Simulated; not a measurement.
**Lattice dynamics of (ZnO)1(MgO)3 [0001] superlattice, started as wurtzite**

How does (ZnO)1(MgO)3 [0001] superlattice, started as wurtzite vibrate, and is this structure a minimum?

Calculated with an electronic-structure code; DFT PBEsol, scalar-relativistic, plane waves, PAW.

The structure was built from a prototype and need not be the compound's stable phase.

**1. Starting point**

Symmetry: P3m1, No. 156, trigonal system. The conventional cell has a = 3.273 Å, b = 3.273 Å, c = 10.255 Å, α = 90.00°, β = 90.00°, γ = 120.00°. Nearest to Mg lie 4 O at 1.92 to 2.00 Å. Mg has 4 O at 1.92 to 2.00 Å nearest. Nearest to O lie 1 Zn at 1.92 Å and 3 Mg at 2.00 Å. Nearest to O lie 4 Mg at 1.92 to 2.00 Å. O has 4 Mg at 1.92 to 2.00 Å nearest. Farther neighbours and most contacts between anions are not listed.

Structure file:

```cif
data_structure
_symmetry_space_group_name_H-M 'P3m1'
_symmetry_Int_Tables_number 156
_cell_length_a 3.2725
_cell_length_b 3.2725
_cell_length_c 10.2550
_cell_angle_alpha 90.000
_cell_angle_beta 90.000
_cell_angle_gamma 120.000
_cell_volume 95.11
loop_
_atom_site_label
_atom_site_type_symbol
_atom_site_symmetry_multiplicity
_atom_site_Wyckoff_symbol
_atom_site_fract_x
_atom_site_fract_y
_atom_site_fract_z
_atom_site_occupancy
Mg1 Mg 1 c 0.66667 0.33333 0.25000 1
Mg2 Mg 1 b 0.33333 0.66667 0.50000 1
Mg3 Mg 1 c 0.66667 0.33333 0.75000 1
O1 O 1 b 0.33333 0.66667 0.18750 1
O2 O 1 c 0.66667 0.33333 0.43750 1
O3 O 1 b 0.33333 0.66667 0.68750 1
O4 O 1 c 0.66667 0.33333 0.93750 1
Zn1 Zn 1 b 0.33333 0.66667 0.00000 1
```

**2. Rough relaxation**

A rough relaxation comes first, because large forces or stress need no tight tolerances yet.

File input.yaml:

```yaml
crystal:
  lattice:
    - [3.2725, 0.0, 0.0]
    - [-1.63625, 2.83407, 0.0]
    - [0.0, 0.0, 10.255]
  atoms:
    - { symbol: Mg, position: [0.666667, 0.333333, 0.25] }
    - { symbol: Mg, position: [0.333333, 0.666667, 0.5] }
    - { symbol: Mg, position: [0.666667, 0.333333, 0.75] }
    - { symbol: O, position: [0.333333, 0.666667, 0.1875] }
    - { symbol: O, position: [0.666667, 0.333333, 0.4375] }
    - { symbol: O, position: [0.333333, 0.666667, 0.6875] }
    - { symbol: O, position: [0.666667, 0.333333, 0.9375] }
    - { symbol: Zn, position: [0.333333, 0.666667, 0.0] }
kpoints:
  mp_grid: { grid: [9, 9, 2] }
hamiltonian:
  xc: pbesol
scf:
  occupations: { method: gaussian, width: 0.1 }
output:
  forces: true
  stress: true
  eigenvalues: true
relax:
  adjacent_minimum: "off"
  f_tol: 0.05
  max_steps: 80
  cell: { stress_tol: 0.5 }
```

Command:

```bash
$ dft run input.yaml --threads 8 --pin off --max-ram 14336MiB --backend cpu --events-out ev --progress --plain --runs-dir out
```

Numbers of over 12 decimals in the logs are rounded to 6 here.

What it wrote:

```text
[...]
atoms:
    - { symbol: Mg, position: [0.666667, 0.333333, 0.245194] }
    - { symbol: Mg, position: [0.333333, 0.666667, 0.495508] }
    - { symbol: Mg, position: [0.666667, 0.333333, 0.746202] }
    - { symbol: O, position: [0.333333, 0.666667, 0.193146] }
    - { symbol: O, position: [0.666667, 0.333333, 0.439546] }
    - { symbol: O, position: [0.333333, 0.666667, 0.689730] }
    - { symbol: O, position: [0.666667, 0.333333, 0.941060] }
    - { symbol: Zn, position: [0.333333, 0.666667, -0.000384629] }
[key lines of the parts left out:]
SCF converged after 5 iterations
Free energy (F): -11269.060468 eV
Fermi energy:    6.879179 eV
P = ⅓ Tr σ = 0.0319 GPa (0.319 kbar)
```

Run time: 11 s. Hardware: 8 threads of Arm Neoverse N1, shared host; peak memory 0.53 GiB; 79 s of CPU time.

Step by step:

```
step  energy less that of the first step (eV)  largest force component (eV/Å)  pressure (GPa)  volume (Å³)
   1                                   0.0000                          0.8708            0.31        95.11
   2                                  -0.0362                          0.5377            0.17        95.08
   3                                  -0.0778                          0.0750           -0.11        95.06
   4                                  -0.0812                          0.0419            0.05        94.88
  5*                                  -0.0804                          0.0420            0.03        94.88
```

Relaxation steps marked * repeat the geometry before them on a plane-wave basis chosen anew for their cell, so energy and pressure can jump there.

The run keeps the 6 symmetry operations that it works with, so distortions that break them were not tested.

```
conventional cell, symmetrised  before   after  change
                         a (Å)   3.273   3.273  +0.0 %
                         b (Å)   3.273   3.273  +0.0 %
                         c (Å)  10.255  10.228  -0.3 %
              volume (Å³/atom)   11.89   11.86  -0.2 %
```

The atoms that moved most (Å, as changes of fractional coordinates times the final cell):

```
atom     dx     dy      dz  length
  O4  0.000  0.000   0.058   0.058
 Mg1  0.000  0.000  -0.049   0.049
 Mg2  0.000  0.000  -0.046   0.046
 Mg3  0.000  0.000  -0.039   0.039
  O7  0.000  0.000   0.036   0.036
  O6  0.000  0.000   0.023   0.023
  O5  0.000  0.000   0.021   0.021
```

Final coordinates:

```cif
data_structure
_symmetry_space_group_name_H-M 'P 1'
_symmetry_Int_Tables_number 1
_cell_length_a 3.2728
_cell_length_b 3.2728
_cell_length_c 10.2283
_cell_angle_alpha 90.000
_cell_angle_beta 90.000
_cell_angle_gamma 120.000
_cell_volume 94.88
loop_
_atom_site_label
_atom_site_type_symbol
_atom_site_fract_x
_atom_site_fract_y
_atom_site_fract_z
_atom_site_occupancy
Mg1 Mg 0.66667 0.33333 0.24519 1
Mg2 Mg 0.33333 0.66667 0.49551 1
Mg3 Mg 0.66667 0.33333 0.74620 1
O4 O 0.33333 0.66667 0.19315 1
O5 O 0.66667 0.33333 0.43955 1
O6 O 0.33333 0.66667 0.68973 1
O7 O 0.66667 0.33333 0.94106 1
Zn8 Zn 0.33333 0.66667 0.99962 1
```

A gap read on the k-mesh alone can miss the band edges.

This step gave:

```yaml
pressure: 0.03187 GPa
gap_on_the_k_mesh: 2.140 eV
volume_per_atom: 11.86 Å³
direct_gap_on_mesh: 2.140 eV
```

In this step the volume went from 11.89 to 11.86 Å³/atom.

**3. Bringing the structure to rest**

The cell and atoms are relaxed, since residual forces and stress would shift the frequencies.

File input.yaml:

```yaml
crystal:
  lattice:
    - [3.2728184432, 0.0, 0.0]
    - [-1.6364092216, 2.8343439138, 0.0]
    - [0.0, 0.0, 10.2282751463]
  atoms:
    - { symbol: Mg, position: [0.6666666667, 0.3333333333, 0.2451935221] }
    - { symbol: Mg, position: [0.3333333333, 0.6666666667, 0.4955078572] }
    - { symbol: Mg, position: [0.6666666667, 0.3333333333, 0.746201916] }
    - { symbol: O, position: [0.3333333333, 0.6666666667, 0.1931462306] }
    - { symbol: O, position: [0.6666666667, 0.3333333333, 0.4395457162] }
    - { symbol: O, position: [0.3333333333, 0.6666666667, 0.6897296175] }
    - { symbol: O, position: [0.6666666667, 0.3333333333, 0.9410597693] }
    - { symbol: Zn, position: [0.3333333333, 0.6666666667, -0.0003846291] }
kpoints:
  mp_grid: { grid: [9, 9, 4] }
hamiltonian:
  xc: pbesol
scf:
  occupations: { method: gaussian, width: 0.02 }
output:
  forces: true
  stress: true
  eigenvalues: true
relax:
  adjacent_minimum: "off"
  f_tol: 0.005
  max_steps: 80
  cell: { stress_tol: 0.05 }
```

What it wrote:

```text
[...]
Crystal: 8 atoms, lattice volume = 94.880 Å³
Basis set: ecut = 420 eV, 1907 PW (Γ), exchange–correlation on 48×48×144 points (8 copies of the dense FFT grid, shifted against one another)
Bands: 41, of which v1, the nominal top of the filled ones, is band 33 counted from 1 (32 counted from 0)
Symmetry: 6 space group operations
[...]
k-points: 43 of 324 (time reversal used)
[...]
atoms:
    - { symbol: Mg, position: [0.666667, 0.333333, 0.244810] }
    - { symbol: Mg, position: [0.333333, 0.666667, 0.495027] }
    - { symbol: Mg, position: [0.666667, 0.333333, 0.745752] }
    - { symbol: O, position: [0.333333, 0.666667, 0.193514] }
    - { symbol: O, position: [0.666667, 0.333333, 0.440096] }
    - { symbol: O, position: [0.333333, 0.666667, 0.690185] }
    - { symbol: O, position: [0.666667, 0.333333, 0.941763] }
    - { symbol: Zn, position: [0.333333, 0.666667, -0.0011477] }
[key lines of the parts left out:]
SCF converged after 5 iterations
Free energy (F): -11269.061420 eV
Fermi energy:    6.878265 eV
P = ⅓ Tr σ = -0.0006 GPa (-0.006 kbar)
```

Wall time 22 s (8 threads); peak memory 0.58 GiB.

Step by step:

```
step  energy less that of the first step (eV)  largest force component (eV/Å)  pressure (GPa)  volume (Å³)
   1                                   0.0000                          0.0420            0.03        94.88
   2                                  -0.0004                          0.0299            0.02        94.87
   3                                  -0.0008                          0.0142            0.00        94.85
   4                                  -0.0005                          0.0473           -0.04        94.86
   5                                  -0.0009                          0.0006            0.00        94.84
  6*                                  -0.0007                          0.0007            0.00        94.84
```

Relaxation steps marked * repeat the geometry before them on a plane-wave basis chosen anew for their cell, so energy and pressure can jump there. Relaxation step 4 was tried and not accepted.

Forces are held to the 6 operations that the run works with; a distortion that breaks them can't arise in this run.

```
conventional cell, symmetrised  before   after  change
                         a (Å)   3.273   3.279  +0.2 %
                         b (Å)   3.273   3.279  +0.2 %
                         c (Å)  10.228  10.183  -0.4 %
              volume (Å³/atom)   11.86   11.86  -0.0 %
```

The relaxed structure:

```cif
data_structure
_symmetry_space_group_name_H-M 'P 1'
_symmetry_Int_Tables_number 1
_cell_length_a 3.2795
_cell_length_b 3.2795
_cell_length_c 10.1825
_cell_angle_alpha 90.000
_cell_angle_beta 90.000
_cell_angle_gamma 120.000
_cell_volume 94.84
loop_
_atom_site_label
_atom_site_type_symbol
_atom_site_fract_x
_atom_site_fract_y
_atom_site_fract_z
_atom_site_occupancy
Mg1 Mg 0.66667 0.33333 0.24481 1
Mg2 Mg 0.33333 0.66667 0.49503 1
Mg3 Mg 0.66667 0.33333 0.74575 1
O4 O 0.33333 0.66667 0.19351 1
O5 O 0.66667 0.33333 0.44010 1
O6 O 0.33333 0.66667 0.69019 1
O7 O 0.66667 0.33333 0.94176 1
Zn8 Zn 0.33333 0.66667 0.99885 1
```

Numbers from this step:

| Property | Result |
| --- | --- |
| pressure | -5.81e-4 GPa |
| gap on the k-mesh | 2.145 eV |
| direct gap on mesh | 2.145 eV |

In this step the volume went from 11.86 to 11.86 Å³/atom.

**4. Relaxing to small forces for the phonons**

Phonons need a cell at rest on their own settings, so the relaxation is repeated with tight tolerances on forces and stress on the k mesh and occupations of the first response run.

File input.yaml:

```yaml
crystal:
  lattice:
    - [3.2794925954, 0.0, 0.0]
    - [-1.6397462977, 2.8401238991, 0.0]
    - [0.0, 0.0, 10.1825339652]
  atoms:
    - { symbol: Mg, position: [0.6666666667, 0.3333333333, 0.2448100795] }
    - { symbol: Mg, position: [0.3333333333, 0.6666666667, 0.4950273248] }
    - { symbol: Mg, position: [0.6666666667, 0.3333333333, 0.7457523054] }
    - { symbol: O, position: [0.3333333333, 0.6666666667, 0.1935137273] }
    - { symbol: O, position: [0.6666666667, 0.3333333333, 0.4400955231] }
    - { symbol: O, position: [0.3333333333, 0.6666666667, 0.6901854044] }
    - { symbol: O, position: [0.6666666667, 0.3333333333, 0.9417633336] }
    - { symbol: Zn, position: [0.3333333333, 0.6666666667, -0.0011476984] }
kpoints:
  mp_grid: { grid: [9, 9, 4] }
hamiltonian:
  xc: pbesol
scf:
  occupations: { method: fixed }
output:
  forces: true
  stress: true
  eigenvalues: true
relax:
  adjacent_minimum: "off"
  f_tol: 0.001
  max_steps: 60
  cell: { stress_tol: 0.01 }
```

What it wrote:

```text
[...]
Crystal: 8 atoms, lattice volume = 94.842 Å³
Basis set: ecut = 420 eV, 1907 PW (Γ), exchange–correlation on 48×48×144 points (8 copies of the dense FFT grid, shifted against one another)
Bands: 41, of which v1, the nominal top of the filled ones, is band 33 counted from 1 (32 counted from 0)
Symmetry: 6 space group operations
[...]
k-points: 43 of 324 (time reversal used)
[...]
atoms:
    - { symbol: Mg, position: [0.666667, 0.333333, 0.244773] }
    - { symbol: Mg, position: [0.333333, 0.666667, 0.495002] }
    - { symbol: Mg, position: [0.666667, 0.333333, 0.745720] }
    - { symbol: O, position: [0.333333, 0.666667, 0.193550] }
    - { symbol: O, position: [0.666667, 0.333333, 0.440122] }
    - { symbol: O, position: [0.333333, 0.666667, 0.690221] }
    - { symbol: O, position: [0.666667, 0.333333, 0.941795] }
    - { symbol: Zn, position: [0.333333, 0.666667, -0.0011811] }
[key lines of the parts left out:]
SCF converged after 6 iterations
Free energy (F): -11269.061383 eV
Fermi energy:    5.805305 eV
P = ⅓ Tr σ = -0.0008 GPa (-0.008 kbar)
```

Wall time 22 s (8 threads); peak memory 0.57 GiB.

Little changed from the start: no atom moved by 0.005 Å and no cell edge by 0.1 %.

This step gave:

```
pressure           : -7.64e-4 GPa
gap on the k-mesh  : 2.146 eV
volume per atom    : 11.85 Å³
direct gap on mesh : 2.146 eV
```

The largest force component left is 0.56 meV/Å and the pressure is -0.001 GPa, within the tolerances set. The cell now holds 11.85 Å³/atom.

(Continued in part 2 of 3.)

[Logs are printed without paths, hosts, clocks, repeated set-up lines and the standing remarks that a program may print on its own settings, such as how far it seeks lower states.]

[Hosts, paths, dates, database ids (printed as entryN), source tags and the programs' standing remarks are cut or masked in the printed files.]
